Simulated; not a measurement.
# Vibrations of species on Ge(111), part 2 of 2

Aim: bond lengths and vibrational modes of species bound on Ge(111).

DFT PBE, scalar-relativistic, plane waves, PAW; PAW set soft_1.

So far. Step 2 (Relaxation of the host): The forces vanish by symmetry. Step 3 (Relaxation in the fixed cell: CN): The largest force component left on a free atom is 0.58 meV/Å.

## (4) Modes of the chosen sites: CN

Only 6 sites are displaced (4 Ge, 1 C and 1 N), with their periodic images, and all others stay at rest. This gives the modes that are localised on these sites for less work than the whole matrix.

input.yaml reads:

```yaml
crystal:
  lattice:
    - [4.073403124, 2.9073e-06, 0.0]
    - [-2.0367040798, 3.5276691316, 0.0]
    - [0.0, 0.0, 61.4566376373]
  atoms:
    - { symbol: Ge, position: [0.0, 0.0, 0.1483052878] }
    - { symbol: Ge, position: [0.3333333333, 0.6666666667, 0.1618347226] }
    - { symbol: Ge, position: [0.3333333333, 0.6666666667, 0.202155843] }
    - { symbol: Ge, position: [0.6666666667, 0.3333333333, 0.215625216] }
    - { symbol: Ge, position: [0.6666666667, 0.3333333333, 0.256151118] }
    - { symbol: Ge, position: [0.0, 0.0, 0.2696324255] }
    - { symbol: Ge, position: [0.0, 0.0, 0.3101542575] }
    - { symbol: Ge, position: [0.3333333333, 0.6666666667, 0.3236740388] }
    - { symbol: Ge, position: [0.3333333333, 0.6666666667, 0.3641106578] }
    - { symbol: Ge, position: [0.6666666667, 0.3333333333, 0.3769026341] }
    - { symbol: H, position: [0.0, 0.0, 0.1229046052] }
    - { symbol: C, position: [0.6666666667, 0.3333333333, 0.4080638814] }
    - { symbol: "N", position: [0.6666666667, 0.3333333333, 0.4270527615] }
  periodic: [true, true, false]
kpoints:
  mp_grid: { grid: [8, 8, 1] }
hamiltonian:
  xc: pbe
  pseudopotentials: { kind: paw, paw: { folder: soft_1 } }
scf:
  occupations: { method: gaussian, width: 0.03 }
output:
  eigenvalues: true
phonons:
  method: fd
  supercell: [1, 1, 1]
  displaced_sites: [6, 7, 8, 9, 11, 12]
  rigid_motions: translations
```

Command:

```sh
$ dft run input.yaml --threads 8 --pin off --max-ram 20480MiB --backend cpu --events-out ev --progress --plain --runs-dir out
```

Numbers of over 12 decimals in the logs are rounded to 6 here.

Output:

```text
[...]
Crystal: 13 atoms, lattice volume = 883.109 Å³
Basis set: ecut = 420 eV, 17233 PW (Γ), exchange–correlation on 60×60×864 points (8 copies of the dense FFT grid, shifted against one another)
Bands: 90, of which v1, the nominal top of the filled ones, is band 75 counted from 1 (74 counted from 0)
Symmetry: 6 space group operations
k-points: 10 of 64 (time reversal used)
[...]
SCF iter   1: F=—  HF=-43601.527127 eV  |F-HF|=—  |Δ(HF+E_count)|=         —  Δρ=3.22e-2  dr2=1.29e1  ethr=3.10e-3  ⟨swp⟩=9.0  Hψ=3912  notcnv=0  defer=7
[...]
SCF iter  22: F=-43598.676123 eV  HF=-43598.676123 eV  |F-HF|=9.39e-10  |Δ(HF+E_count)|=  7.71e-10  Δρ=3.32e-8  dr2=2.37e-11  ethr=1.00e-12  ⟨swp⟩=19.7  Hψ=5248  notcnv=0
SCF 1 converged in 22 iterations: F = -43598.676123 eV  dr2 = 2.37e-11
[...]
Symmetry: 2 space group operations
k-points: 21 of 64 (time reversal used)
[...]
SCF iter  12: F=-43598.676089 eV  HF=-43598.676089 eV  |F-HF|=2.33e-10  |Δ(HF+E_count)|=  4.95e-10  Δρ=1.19e-8  dr2=1.55e-12  ethr=1.00e-12  ⟨swp⟩=8.6  Hψ=9110  notcnv=0
SCF 2 converged in 12 iterations: F = -43598.676089 eV  dr2 = 1.55e-12
[...]
SCF iter   7: F=-43598.676089 eV  HF=-43598.676089 eV  |F-HF|=1.51e-9  |Δ(HF+E_count)|=  4.15e-10  Δρ=1.65e-8  dr2=1.59e-12  ethr=1.00e-12  ⟨swp⟩=7.0  Hψ=10107  notcnv=0
SCF 3 converged in 7 iterations: F = -43598.676089 eV  dr2 = 1.59e-12
[...]
SCF iter  13: F=-43598.676089 eV  HF=-43598.676089 eV  |F-HF|=9.31e-10  |Δ(HF+E_count)|=  4.00e-10  Δρ=1.12e-8  dr2=1.80e-12  ethr=1.00e-12  ⟨swp⟩=5.7  Hψ=7733  notcnv=0
SCF 4 converged in 13 iterations: F = -43598.676089 eV  dr2 = 1.80e-12
[...]
SCF iter   8: F=-43598.676089 eV  HF=-43598.676089 eV  |F-HF|=1.27e-9  |Δ(HF+E_count)|=  3.20e-10  Δρ=7.67e-9  dr2=6.45e-13  ethr=1.00e-12  ⟨swp⟩=8.1  Hψ=9404  notcnv=0
SCF 5 converged in 8 iterations: F = -43598.676089 eV  dr2 = 6.45e-13
[...]
SCF iter  12: F=-43598.676087 eV  HF=-43598.676087 eV  |F-HF|=8.15e-10  |Δ(HF+E_count)|=  3.78e-10  Δρ=1.45e-8  dr2=4.99e-12  ethr=1.00e-12  ⟨swp⟩=8.5  Hψ=9033  notcnv=0
SCF 6 converged in 12 iterations: F = -43598.676087 eV  dr2 = 4.99e-12
[...]
SCF iter   7: F=-43598.676087 eV  HF=-43598.676087 eV  |F-HF|=9.31e-10  |Δ(HF+E_count)|=  3.93e-10  Δρ=2.12e-8  dr2=2.81e-12  ethr=1.00e-12  ⟨swp⟩=7.6  Hψ=10165  notcnv=0
SCF 7 converged in 7 iterations: F = -43598.676087 eV  dr2 = 2.81e-12
[...]
SCF iter  12: F=-43598.676077 eV  HF=-43598.676077 eV  |F-HF|=1.06e-9  |Δ(HF+E_count)|=  6.40e-10  Δρ=1.39e-8  dr2=3.24e-12  ethr=1.00e-12  ⟨swp⟩=8.7  Hψ=9624  notcnv=0
SCF 8 converged in 12 iterations: F = -43598.676077 eV  dr2 = 3.24e-12
[...]
SCF iter   7: F=-43598.676077 eV  HF=-43598.676077 eV  |F-HF|=1.09e-10  |Δ(HF+E_count)|=  1.46e-11  Δρ=2.29e-8  dr2=3.05e-12  ethr=1.00e-12  ⟨swp⟩=8.6  Hψ=9887  notcnv=0
SCF 9 converged in 7 iterations: F = -43598.676077 eV  dr2 = 3.05e-12
[...]
SCF iter  14: F=-43598.675986 eV  HF=-43598.675986 eV  |F-HF|=1.53e-9  |Δ(HF+E_count)|=   1.05e-9  Δρ=9.19e-9  dr2=2.00e-12  ethr=1.00e-12  ⟨swp⟩=7.3  Hψ=7200  notcnv=0
SCF 10 converged in 14 iterations: F = -43598.675986 eV  dr2 = 2.00e-12
[...]
SCF iter   7: F=-43598.675987 eV  HF=-43598.675987 eV  |F-HF|=1.51e-9  |Δ(HF+E_count)|=  5.17e-10  Δρ=2.79e-8  dr2=2.84e-12  ethr=1.00e-12  ⟨swp⟩=7.7  Hψ=10558  notcnv=0
SCF 11 converged in 7 iterations: F = -43598.675987 eV  dr2 = 2.84e-12
[...]
SCF iter  14: F=-43598.676009 eV  HF=-43598.676009 eV  |F-HF|=1.05e-9  |Δ(HF+E_count)|=  1.82e-10  Δρ=8.93e-9  dr2=6.30e-13  ethr=1.00e-12  ⟨swp⟩=7.2  Hψ=9925  notcnv=0
SCF 12 converged in 14 iterations: F = -43598.676009 eV  dr2 = 6.30e-13
[...]
SCF iter   8: F=-43598.676008 eV  HF=-43598.676008 eV  |F-HF|=5.82e-10  |Δ(HF+E_count)|=  9.31e-10  Δρ=1.39e-8  dr2=1.49e-12  ethr=1.00e-12  ⟨swp⟩=6.6  Hψ=6540  notcnv=0
SCF 13 converged in 8 iterations: F = -43598.676008 eV  dr2 = 1.49e-12
SCF converged after 22 iterations
Free energy (F): -43598.676123 eV
[...]
Internal energy: -43598.676122 eV  (E = F + TS)
E sigma→0 (E₀):  -43598.676122 eV
Entropy (-TS):   -0.000000 eV (-0.000 meV/atom)
Fermi energy:    -6.442361 eV
[...]
--- Forces (eV/Å), atoms counted from 1 ---
  atom   1  Ge     0.00000000     0.00000000     0.24679910
  atom   2  Ge    -0.00000000    -0.00000000    -0.29363034
  atom   3  Ge     0.00000000     0.00000000    -0.00001229
  atom   4  Ge    -0.00000000     0.00000000    -0.00001984
  atom   5  Ge     0.00000000     0.00000000    -0.00000487
  atom   6  Ge    -0.00000000     0.00000000     0.00000419
  atom   7  Ge     0.00000000     0.00000000     0.00001494
  atom   8  Ge    -0.00000000    -0.00000000    -0.00000715
  atom   9  Ge     0.00000000    -0.00000000    -0.00001327
  atom  10  Ge    -0.00000000     0.00000000    -0.00010794
  atom  11  H     -0.00000000     0.00000000     0.04689494
  atom  12  C      0.00000000    -0.00000000    -0.00038121
  atom  13  N     -0.00000000     0.00000000     0.00046536
  max |Σ_I F_I| component: 1.63e-6 eV/Å
--- Band table (eV; the first three rows and the last of 10) ---
  k-point 0: bands = [... 71 lower, -6.8020, -6.8020, -6.5300, -6.5300, -6.3581, -6.3191, -6.1703, -5.8958, ... 11 higher]
  k-point 1: bands = [... 71 lower, -7.4428, -7.2334, -7.0614, -6.7778, -5.2787, -5.1597, -5.0114, -4.8253, ... 11 higher]
  k-point 2: bands = [... 71 lower, -7.9693, -7.6550, -7.5725, -7.2874, -5.4907, -5.1887, -4.9714, -4.7776, ... 11 higher]
  k-point 9: bands = [... 71 lower, -8.8725, -8.8238, -8.5568, -8.4041, -4.8042, -4.5022, -4.3884, -3.8000, ... 11 higher]
  ° read free of the cell's end (the report's vacuum.weakly_bound_levels)
--- Phonons: 12 displaced members + reference (amplitude 0.0025 Å, Σ member SCF iterations 121) ---
  symmetry images taken by strict's conditions (phonons.symmetry_images: auto; settled by no image being taken that strict refuses)
  force constants formed among 6 of 13 sites (Ge 6, Ge 7, Ge 8, Ge 9, C 11, N 12); the other 7 at rest. The modes move the named sites alone.
  the frequencies, the zero-point energy and the sums are of the block with the acoustic sum rule laid on its rows. Row sums over every site: 5.9e-4 eV/Å² at the most
  transpose residual: 6.8e-4 eV/Å²
  largest component of a force at the reference: 4.7e-4 eV/Å on a named site, 2.9e-1 eV/Å on a site at rest
  frequencies among the named sites at Γ of the cell (cm⁻¹): 24.02 24.02 38.80 38.80 53.25 53.25 53.32 153.00 223.77 255.79 255.79 270.42 270.42 272.16 307.06 307.06 476.28 2180.75
  unstable modes among the named sites: 0
  frequencies as built, with no sum rule (cm⁻¹): 24.03 24.03 38.83 38.83 53.25 53.25 53.32 153.00 223.77 255.79 255.79 270.42 270.42 272.16 307.06 307.06 476.28 2180.75
  zero-point energy: 0.325953 eV/cell   skipped modes (ω ≤ 0): 0
  not written: the harmonic force-constant file, the file of eigenvectors (these modes' are written with the force constants), the density of states and the dispersion, which are of every site
```

Wall time 9.6 min (8 threads of Arm Neoverse N1, shared host); peak memory 3.8 GiB.

Reading the cycles: dr2 is the Hartree energy of the density residual (eV), the measure of convergence; HF is the Harris–Foulkes estimate of the energy, which meets the free energy F at convergence.

The other atoms of the cell are at rest; shares are of the kinetic energy, a minus sign marks an imaginary mode, and where like sites share a mode the one named is one choice of several. Modes of the displaced sites:

```
mode  frequency (cm⁻¹)  share of Ge (%)  share of C (%)  share of N (%)  site with the largest share  its share (%)
   1              24.0               87               5               8                         Ge10             31
   2              24.0               87               5               8                         Ge10             31
   3              38.8               14               9              77                          N13             77
   4              38.8               14               9              77                          N13             77
   5              53.2               97               1               2                          Ge7             37
   6              53.2               97               1               2                          Ge7             37
   7              53.3               86               6               7                         Ge10             38
   8             153.0               90               5               6                          Ge8             35
   9             223.8               97               2               2                          Ge7             50
  10             255.8               47              46               8                          C12             46
  11             255.8               47              46               8                          C12             46
  12             270.4               99               1               0                          Ge7             49
  13             270.4               99               1               0                          Ge7             49
  14             272.2               99               1               1                          Ge8             46
  15             307.1               56              39               5                          C12             39
  16             307.1               56              39               5                          C12             39
  17             476.3               28              29              42                          N13             42
  18            2180.8                0              58              42                          C12             58
```

The same force constants with another mass on the added atoms, against the natural mean mass; listed are the real modes with at least half of their motion on these atoms, followed through small steps of mass, less those that pass through avoided crossings, where the squared overlap of new and old mass-weighted patterns is under 0.8. Modes after a change of mass:

```csv
substitution,mode,frequency (cm⁻¹),after (cm⁻¹),ratio
13C,18,2180.8,2132.1,1.023
15N,3,38.8,37.8,1.027
15N,4,38.8,37.8,1.027
```

The highest mode of the block lies at 2180.8 cm⁻¹; the acoustic sum rule moved it by 0.0 cm⁻¹.

## (5) Letting the atoms settle: I

The slab carries I. Its plane takes the lattice constant of the bulk relaxed at this level. The lowest layers and the H atoms that close the back face are held, and the other atoms relax. The program lengthens the typed cell of 33.4 Å along the normal to 60.3 Å, as its cut-off of the electrostatics needs, and moves no atom.

System of this step: I on Ge(111). The cell holds 12 atoms: 10 Ge, 1 H and 1 I. Its edges and angles: a = 4.073 Å, b = 4.073 Å, c = 60.349 Å, α = 90.0°, β = 90.0°, γ = 120.0°. It derives from Ge. Vacuum lies along c.

input.yaml reads:

```yaml
crystal:
  lattice:
    - [4.0734029202, 0.0, 0.0]
    - [-2.0367064957, 3.5276707618, 0.0]
    - [0.0, 0.0, 33.3810165077]
  atoms:
    - { symbol: Ge, position: [0.0, 0.0, 0.27304] }
    - { symbol: Ge, position: [0.333333, 0.666667, 0.297948] }
    - { symbol: Ge, position: [0.333333, 0.666667, 0.372675] }
    - { symbol: Ge, position: [0.666667, 0.333333, 0.397583] }
    - { symbol: Ge, position: [0.666667, 0.333333, 0.47231] }
    - { symbol: Ge, position: [0.0, 0.0, 0.497218] }
    - { symbol: Ge, position: [0.0, 0.0, 0.571945] }
    - { symbol: Ge, position: [0.333333, 0.666667, 0.596854] }
    - { symbol: Ge, position: [0.333333, 0.666667, 0.67158] }
    - { symbol: Ge, position: [0.666667, 0.333333, 0.696489] }
    - { symbol: H, position: [0.0, 0.0, 0.226276] }
    - { symbol: I, position: [0.666667, 0.333333, 0.773724] }
  periodic: [true, true, false]
kpoints:
  mp_grid: { grid: [8, 8, 1] }
hamiltonian:
  xc: pbe
  pseudopotentials: { kind: paw, paw: { folder: soft_1 } }
scf:
  occupations: { method: gaussian, width: 0.03 }
output:
  forces: true
  eigenvalues: true
relax:
  adjacent_minimum: "off"
  f_tol: 0.003
  max_steps: 120
  constraints: [{ sites: [0, 1, 10] }]
```

Output:

```text
[...]
Crystal: 12 atoms, lattice volume = 867.189 Å³
Basis set: ecut = 420 eV, 16905 PW (Γ), exchange–correlation on 60×60×810 points (8 copies of the dense FFT grid, shifted against one another)
Bands: 95, of which v1, the nominal top of the filled ones, is band 79 counted from 1 (78 counted from 0)
Symmetry: 6 space group operations
[...]
k-points: 10 of 64 (time reversal used)
[...]
- { symbol: Ge, position: [0.666667, 0.333333, 0.219595] }
    - { symbol: Ge, position: [0.666667, 0.333333, 0.260897] }
[...]
- { symbol: Ge, position: [-2.678365750637593e-19, 2.6783657506375493e-19, 0.315940] }
    - { symbol: Ge, position: [0.333333, 0.666667, 0.329782] }
    - { symbol: Ge, position: [0.333333, 0.666667, 0.371142] }
    - { symbol: Ge, position: [0.666667, 0.333333, 0.384512] }
    - { symbol: H, position: [0.0, 0.0, 0.125161] }
    - { symbol: I, position: [0.666667, 0.333333, 0.426789] }
[key lines of the parts left out:]
SCF converged after 7 iterations
Free energy (F): -50478.728181 eV
Fermi energy:    -4.540986 eV
```

Wall time 1.8 min (8 threads); peak memory 3.2 GiB; 14 min of CPU time.

Relaxation path:

```
step  energy less that of the first step (eV)  largest force component (eV/Å)
   1                                   0.0000                          0.2653
   2                                  -0.0051                          0.1216
   3                                  -0.0066                          0.0106
   4                                  -0.0066                          0.0028
```

The run keeps the 6 symmetry operations that it works with, so distortions that break them were not tested.

The atoms that moved most (Å):

```
atom     dx     dy      dz  length
 I12  0.000  0.000  -0.072   0.072
Ge10  0.000  0.000  -0.045   0.045
 Ge7  0.000  0.000  -0.026   0.026
 Ge6  0.000  0.000  -0.025   0.025
 Ge8  0.000  0.000  -0.022   0.022
 Ge5  0.000  0.000  -0.021   0.021
 Ge9  0.000  0.000  -0.020   0.020
 Ge4  0.000  0.000  -0.019   0.019
```

Numbers from this step:

```yaml
gap_on_the_k_mesh: 0 eV
```

The largest force component left on a free atom is 2.8 meV/Å.

## (6) Modes of the chosen sites: I

Only 4 sites are displaced (3 Ge and 1 I), with their periodic images, and all others stay at rest. This gives the modes that are localised on these sites for less work than the whole matrix.

input.yaml reads:

```yaml
crystal:
  lattice:
    - [4.073403124, 2.9073e-06, 0.0]
    - [-2.0367040798, 3.5276691316, 0.0]
    - [0.0, 0.0, 60.3487414502]
  atoms:
    - { symbol: Ge, position: [0.0, 0.0, 0.1510280501] }
    - { symbol: Ge, position: [0.3333333333, 0.6666666667, 0.164805543] }
    - { symbol: Ge, position: [0.3333333333, 0.6666666667, 0.2058864095] }
    - { symbol: Ge, position: [0.6666666667, 0.3333333333, 0.2195954996] }
    - { symbol: Ge, position: [0.6666666667, 0.3333333333, 0.2608969294] }
    - { symbol: Ge, position: [0.0, 0.0, 0.2746180194] }
    - { symbol: Ge, position: [0.0, 0.0, 0.3159398848] }
    - { symbol: Ge, position: [0.3333333333, 0.6666666667, 0.329781918] }
    - { symbol: Ge, position: [0.3333333333, 0.6666666667, 0.3711416407] }
    - { symbol: Ge, position: [0.6666666667, 0.3333333333, 0.3845122489] }
    - { symbol: H, position: [0.0, 0.0, 0.125161233] }
    - { symbol: I, position: [0.6666666667, 0.3333333333, 0.4267887792] }
  periodic: [true, true, false]
kpoints:
  mp_grid: { grid: [8, 8, 1] }
hamiltonian:
  xc: pbe
  pseudopotentials: { kind: paw, paw: { folder: soft_1 } }
scf:
  occupations: { method: gaussian, width: 0.03 }
output:
  eigenvalues: true
phonons:
  method: fd
  supercell: [1, 1, 1]
  displaced_sites: [7, 8, 9, 11]
  rigid_motions: translations
```

Output:

```text
[...]
Crystal: 12 atoms, lattice volume = 867.189 Å³
Basis set: ecut = 420 eV, 16905 PW (Γ), exchange–correlation on 60×60×810 points (8 copies of the dense FFT grid, shifted against one another)
Bands: 95, of which v1, the nominal top of the filled ones, is band 79 counted from 1 (78 counted from 0)
Symmetry: 6 space group operations
k-points: 10 of 64 (time reversal used)
[...]
° read free of the cell's end (the report's vacuum.weakly_bound_levels)
[...]
force constants formed among 4 of 12 sites (Ge 7, Ge 8, Ge 9, I 11); the other 8 at rest. The modes move the named sites alone.
[...]
transpose residual: 4.7e-4 eV/Å²
[...]
unstable modes among the named sites: 0
[...]
zero-point energy: 0.104418 eV/cell   skipped modes (ω ≤ 0): 0
[...]
[key lines of the parts left out:]
SCF converged after 14 iterations
Free energy (F): -50478.728181 eV
Fermi energy:    -4.540972 eV
```

The job ended after 6.1 min (8 threads; peak memory 3.9 GiB).

The other atoms of the cell are at rest; shares are of the kinetic energy, a minus sign marks an imaginary mode, and where like sites share a mode the one named is one choice of several. Modes of the displaced sites:

| mode | frequency (cm⁻¹) | share of Ge (%) | share of I (%) | site with the largest share | its share (%) |
| --- | --- | --- | --- | --- | --- |
| 1 | 18.8 | 1 | 99 | I12 | 99 |
| 2 | 18.8 | 1 | 99 | I12 | 99 |
| 3 | 31.4 | 99 | 1 | Ge10 | 51 |
| 4 | 31.4 | 99 | 1 | Ge10 | 51 |
| 5 | 49.0 | 45 | 55 | I12 | 55 |
| 6 | 144.4 | 79 | 21 | Ge8 | 43 |
| 7 | 188.3 | 100 | 0 | Ge8 | 100 |
| 8 | 188.3 | 100 | 0 | Ge8 | 100 |
| 9 | 238.3 | 85 | 15 | Ge8 | 41 |
| 10 | 255.8 | 100 | 0 | Ge9 | 52 |
| 11 | 255.8 | 100 | 0 | Ge9 | 52 |
| 12 | 264.1 | 91 | 9 | Ge10 | 49 |

The highest mode of the block lies at 264.1 cm⁻¹; the acoustic sum rule moved it by 0.0 cm⁻¹.

## (7) The series together

The members are set side by side.

The anchoring bond is the shortest distance from the first added atom to the slab, and like atoms elsewhere in the cell can differ; degenerate modes stand as often as they occur. The species side by side:

```csv
species,coverage (monolayer),anchoring bond,its length (Å),highest level (cm⁻¹),second (cm⁻¹),third (cm⁻¹)
CN,1,C-Ge,1.915,2181,476.3,307.1
I,1,I-Ge,2.551,264.1,255.8,255.8
```

## (8) Outcome

| Property | Result |
| --- | --- |
| highest mode of the block of 6 sites, CN | 2180.8 cm⁻¹ |
| highest mode of the block of 4 sites, I | 264.1 cm⁻¹ |

What this shows: With CN the highest mode of the block lies at 2181 cm⁻¹, 58 % on C and 42 % on N. With I the highest mode of the block lies at 264 cm⁻¹, 91 % on Ge. With all atoms beyond the displaced ones at rest, modes that spread into the slab are only rough; stretches of light atoms, well above the modes of the substrate atoms, are the least affected. Periodic images of the cell move in phase at the zone centre, so coupling to the images is part of these frequencies. With I the slab has next to no gap on the mesh, so it was solved like a metal. These are harmonic frequencies at zero temperature: anharmonic shifts, linewidths and thermal expansion are left out.

[Logs are printed without paths, hosts, clocks, repeated set-up lines and the standing remarks that a program may print on its own settings, such as how far it seeks lower states.]

[Hosts, paths, dates, database ids (printed as entryN), source tags and the programs' standing remarks are cut or masked in the printed files.]
